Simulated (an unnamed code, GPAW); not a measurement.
# butane-1,4-diamine between two Pd chains: relaxation, then transmission at several levels, part 3 of 3

How well does butane-1,4-diamine between two Pd chains conduct once its atoms have relaxed, and how much do cheaper levels lose?

GPAW 26.7.0 and the unnamed code; unnamed-code plane waves; relaxation of the junction with the lead ends held; PAW set soft_1 (the session's first sound run).

So far, transmission at the Fermi level (one spin): step 3 (plane waves, PBE) 0.00702; step 5 (single-zeta polarised basis, PBE, GPAW) 0.00631; step 6 (GPAW, sz: basis = "sz(dzp)", PBE, GPAW) 0.00609; step 7 (LDA in the dzp basis: xc = "LDA") 0.00750; step 8 (the structure as built: geometry = "as built", PBE, GPAW) 0.0192.

## (10) The levels side by side (continued)

Table of transmission, zone mean, sum over the listed spins by energy, zero at the Fermi level:

```
energy (eV)   pw-pbe      dzp      szp       sz  dzp-LDA  asbuilt
     -2.000   7.5e-4   6.1e-4   2.9e-4   1.7e-4   6.6e-4  0.00474
     -1.800  0.00103   8.2e-4   4.7e-4   3.0e-4   8.7e-4  0.00446
     -1.600  0.00215  0.00164  0.00115   7.7e-4  0.00173  0.00484
     -1.400  0.00760  0.00533  0.00447  0.00290  0.00567  0.00562
     -1.200   0.0260   0.0186   0.0145  0.00869   0.0193  0.00700
     -1.150   0.0126   0.0200  0.00860  0.00625   0.0204  0.00753
     -1.000  0.00478  0.00492  0.00258  0.00197  0.00408   0.0109
     -0.800  0.00400  0.00171  0.00208  0.00133  0.00180   0.0136
     -0.650   0.0127   0.0102   0.0194   0.0143  0.00595   0.0222
     -0.625   0.0134   0.0144   0.0182   0.0172   0.0110   0.0208
     -0.600   0.0139   0.0165   0.0140   0.0160   0.0164   0.0173
     -0.525   0.0155   0.0170  0.00969  0.00860   0.0231   0.0108
     -0.475  0.00938   0.0210  0.00999  0.00823   0.0141   9.0e-4
     -0.400   0.0102  0.00934   0.0127  0.00950  0.00829  0.00794
     -0.325   0.0144   0.0142   0.0186   0.0125   0.0122  0.00963
     -0.300   0.0133   0.0152   0.0179   0.0136   0.0139   0.0102
     -0.200  0.00713  0.00740  0.00602  0.00537  0.00791   0.0126
      0.000  0.00702  0.00687  0.00631  0.00609  0.00750   0.0192
      0.200  0.00768  0.00702  0.00430  0.00412  0.00736   0.0107
      0.400  0.00453  0.00442  0.00350  0.00319  0.00433  0.00496
      0.600  0.00351  0.00350  0.00328  0.00289  0.00336  0.00355
      0.800  0.00310  0.00314  0.00322  0.00280  0.00301  0.00293
      1.000  0.00291  0.00304  0.00330  0.00285  0.00291  0.00255
      1.200  0.00279  0.00312  0.00354  0.00304  0.00298  0.00230
      1.400  0.00262  0.00340  0.00398  0.00340  0.00325  0.00206
      1.600  0.00200  0.00399  0.00475  0.00401  0.00383  0.00171
      1.800   8.9e-5  0.00510  0.00614  0.00504  0.00501   9.8e-4
      2.000    0.119  0.00702  0.00881  0.00692  0.00745  -1.3e-5
```

## (11) Grid spacing 0.22, k-points along the lead 2

The real-space grid carries density and potential; a coarse one breaks translation symmetry along the lead and scatters electrons that should pass. The lead's own mesh along the current sets its density and potential; where the lead is aligned to the junction's end layer, a rigid shift drops out.

This step: GPAW LCAO, PAW setups; Landauer transmission from Green's functions with principal layers (ASE), zero bias (GPAW 26.7.0).

run.py reads:

```python
import json
import numpy as np
from ase import Atoms
from ase.transport.calculators import TransportCalculator
from gpaw import GPAW, FermiDirac
from gpaw.lcao.tools import get_lcao_hamiltonian
from scipy.linalg import eigh

# The junction with lead layers at both ends, along the third cell vector
device = Atoms(
    ['Pd', 'Pd', 'Pd', 'Pd', 'Pd', 'Pd', 'Pd', 'Pd', 'N', 'H', 'H', 'H', 'H', 'C', 'C', 'H', 'H', 'H', 'H', 'C', 'C', 'H', 'H', 'H', 'H', 'N', 'Pd', 'Pd', 'Pd', 'Pd', 'Pd', 'Pd', 'Pd', 'Pd'],
    positions=[
        [4.62410, 4.50000, 1.25000],
        [4.62410, 4.50000, 3.75000],
        [4.62410, 4.50000, 6.25000],
        [4.62410, 4.50000, 8.75000],
        [4.62410, 4.50000, 11.25000],
        [4.62410, 4.50000, 13.75000],
        [3.68549, 4.37854, 16.04735],
        [4.62370, 4.47486, 18.39100],
        [3.98803, 4.47420, 20.50644],
        [3.36979, 5.28951, 20.53709],
        [3.37818, 3.65264, 20.53852],
        [5.53392, 5.36396, 21.61002],
        [5.54073, 3.60067, 21.61336],
        [4.88698, 4.47994, 21.69427],
        [4.15468, 4.48000, 23.05338],
        [3.49619, 5.36349, 23.10444],
        [3.49410, 3.59802, 23.10316],
        [5.75507, 3.59210, 24.22337],
        [5.76195, 5.35754, 24.22256],
        [5.09897, 4.47741, 24.27322],
        [4.36589, 4.48081, 25.63180],
        [3.70742, 3.60500, 25.71190],
        [3.72361, 5.36822, 25.71591],
        [5.86871, 3.64453, 26.78908],
        [5.88659, 5.28153, 26.79073],
        [5.26380, 4.46971, 26.82054],
        [4.62637, 4.47382, 28.93491],
        [5.55948, 4.36750, 31.28024],
        [4.62410, 4.50000, 33.57840],
        [4.62410, 4.50000, 36.07840],
        [4.62410, 4.50000, 38.57840],
        [4.62410, 4.50000, 41.07840],
        [4.62410, 4.50000, 43.57840],
        [4.62410, 4.50000, 46.07840]],
    cell=[[9.24819, 0.0, 0.0], [0.0, 9.0, 0.0], [0.0, 0.0, 47.3284]],
    pbc=True)

# One principal layer of the lead: the first 5 atoms of the device
lead = Atoms(
    ['Pd', 'Pd', 'Pd', 'Pd', 'Pd'],
    positions=[
        [4.62410, 4.50000, 1.25000],
        [4.62410, 4.50000, 3.75000],
        [4.62410, 4.50000, 6.25000],
        [4.62410, 4.50000, 8.75000],
        [4.62410, 4.50000, 11.25000]],
    cell=[[9.24819, 0.0, 0.0], [0.0, 9.0, 0.0], [0.0, 0.0, 12.5]],
    pbc=True)

settings = dict(mode='lcao', basis='dzp', xc='PBE', h=0.22,
                occupations=FermiDirac(0.1), maxiter=250,
                mixer=dict(beta=0.1, nmaxold=8, weight=100.0),
                convergence=dict(density=0.0001))
energies = np.arange(-2, 2 + 1e-9, 0.025)
eta = 0.0001
n1, n2 = 1, 1
# k and -k transmit alike, so half of the mesh across the current serves
mesh = [(i, j) for i in range(n1) for j in range(n2) if (i, j) <= (-i % n1, -j % n2)]
weights = np.array([1 if (i, j) == (-i % n1, -j % n2) else 2 for i, j in mesh]) / (n1 * n2)

# [... helper functions left out ...]
fermi_lead = ground_state(lead, (1, 1, 2), 'lead.txt')
fermi_device = ground_state(device, (1, 1, 2), 'device.txt')
# [... loop over the mesh left out, but for ...]
        # Shift the lead onto the potential of the device's first layer
        shift = ((H[:, 0, 0] - H0[:, 0, 0]) / S0[0, 0]).real.mean()
# [...]
kT = 8.617333e-5 * 300
bias = [0.1, 0.2, 0.5, 1.0, 1.5, 2.0]
# [... integrals and printing left out ...]
```

The run is started by

```bash
> OMP_NUM_THREADS=1 OPENBLAS_NUM_THREADS=1 python run.py
```

The run finished with changed settings (h = 0.22 and lead_nz = 2); it serves as a test.

Side by side:

```
                                           quantity   this run   sound run  difference
                                   conductance (G₀)  0.0071858   0.0070144      1.7e-4
largest coupling past the next principal layer (eV)   1.068e-4    1.071e-4     -2.7e-7
   largest misfit of the first principal layer (eV)    0.12579    0.070469      0.0553
                    shift that aligns the lead (eV)   0.021002  -0.0010879      0.0221
         transmission at the Fermi level (one spin)  0.0070443   0.0068664      1.8e-4
```

One result that differs is the largest misfit of the first principal layer, 0.126 eV against 0.0705 eV.

## (12) Results

| Property | Result |
| --- | --- |
| conductance | 0.00701 G₀ |
| transmission at the Fermi level, mean of the spins | 0.00687 |
| open channels of the lead there | 4 |

In the dzp basis the junction conducts 0.00701 G₀ at 300 K, with T = 0.00687 a spin at the Fermi level; no smaller basis tried comes within 10 % of that conductance. Relaxation moved atoms by up to 0.97 Å and took the conductance from 0.0191 to 0.00701 G₀, as a ratio a larger change than the step from dzp to the minimal basis. Plane waves (PBE) give T = 0.00702 there. The junction is in the tunnelling regime at the Fermi level. Measured against the first run (pw-pbe), the nearest curve is that of szp (r.m.s. 0.0099) and the farthest that of asbuilt (0.012). Wall time: 331 s (pw-pbe), on a shared host; the plane-wave run used 4 threads. The leads kept an estimated spacing and the cell its length, so the junction may be under some tension or compression. The run had no spin polarisation, so a magnetic state, which chains and small molecules with open shells often have, wasn't tested. Semilocal functionals put molecular levels too near the Fermi level, so such conductances usually come out too high, and chain electrodes have a sharper density of states than real ones. An evenly spaced straight chain is an idealisation: free chains tend to dimerise, zigzag or, where a band edge lies near the Fermi level, turn magnetic. The currents use the zero-bias T(E) throughout, which holds only while the bias is small against the distance to the nearest feature. The thermopower isn't quoted: it samples T(E) farther from the Fermi level than the conductance does, and the energy grid wasn't tested for it.

[Logs are printed without paths, hosts, clocks, repeated set-up lines and the standing remarks that a program may print on its own settings, such as how far it seeks lower states.]

[Hosts, paths, dates, database ids (printed as entryN), source tags and the programs' standing remarks are cut or masked in the printed files.]
